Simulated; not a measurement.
# Calculated records

### H-type MoTe2 bilayer (3R stacking) in a perpendicular field

The cell holds 6 atoms: 4 Te and 2 Mo. Its edges and angles: a = 3.505 Å, b = 3.505 Å, c = 28.488 Å, α = 90.0°, β = 90.0°, γ = 120.0°. Regions: layer 1: 2H-MoTe2, 3 atoms (2 Te and 1 Mo); layer 2: 2H-MoTe2, 3 atoms (2 Te and 1 Mo). Vacuum lies along c.

```xyz
6
Lattice="3.5049 0.0000 0.0000 -1.7525 3.0354 0.0000 0.0000 0.0000 28.4876" Properties=species:S:1:pos:R:3
Te    0.0000    2.0236    9.0000
Mo    0.0000    0.0000   10.8165
Te    0.0000    2.0236   12.6283
Te    1.7525    1.0118   15.8580
Mo    0.0000    2.0236   17.6740
Te    1.7525    1.0118   19.4876
```

| Quantity | Value |
| --- | --- |
| method | plane-wave DFT, PBE-D3(BJ), built-in PAW (and 1 further level or step) |
| program | unnamed code |
| settings of one run | cutoff 420 eV, 18×18×1 k-mesh, smearing width 0.02585 eV, 2 layers, stack H-type MoTe2 bilayer (3R stacking), PAW set soft 2 |
| cost | 12 runs, 21 min in all on 4 threads of Intel Xeon at 2.50GHz (Skylake/Cascade Lake), shared host (the runs of this entry) |
| notes | The program’s warnings: xc potential rough in thin density. Semilocal functionals give gaps that are too small, and excitons are not included. Spin-orbit coupling is left out, which matters for the bands of elements this heavy. |
| gap without field | 0.869 eV |
| ionisation energy, upper face | 4.62 eV |
| electron affinity, upper face | 3.75 eV |
| step between the vacuum levels | -0.0801 eV |
| equivalent conductor thickness, atoms held | 12.6 Å |

The induced dipole equals that of a perfect conductor 12.64 Å thick, while the outer atoms lie 10.49 Å apart; an out-of-plane ε follows only once a thickness t is chosen, by 1 − 1/ε = 12.64 Å / t. The two faces differ: the vacuum level above lies 0.08 eV lower than the one below.

[Logs are printed without paths, hosts, clocks, repeated set-up lines and the standing remarks that a program may print on its own settings, such as how far it seeks lower states.]

[Hosts, paths, dates, database ids (printed as entryN), source tags and the programs' standing remarks are cut or masked in the printed files.]

[Maps of the electrostatic potential energy from the program leave out the sawtooth potential of an applied field or a dipole correction, so their vacuum need not be flat; planar profiles and work functions include it.]
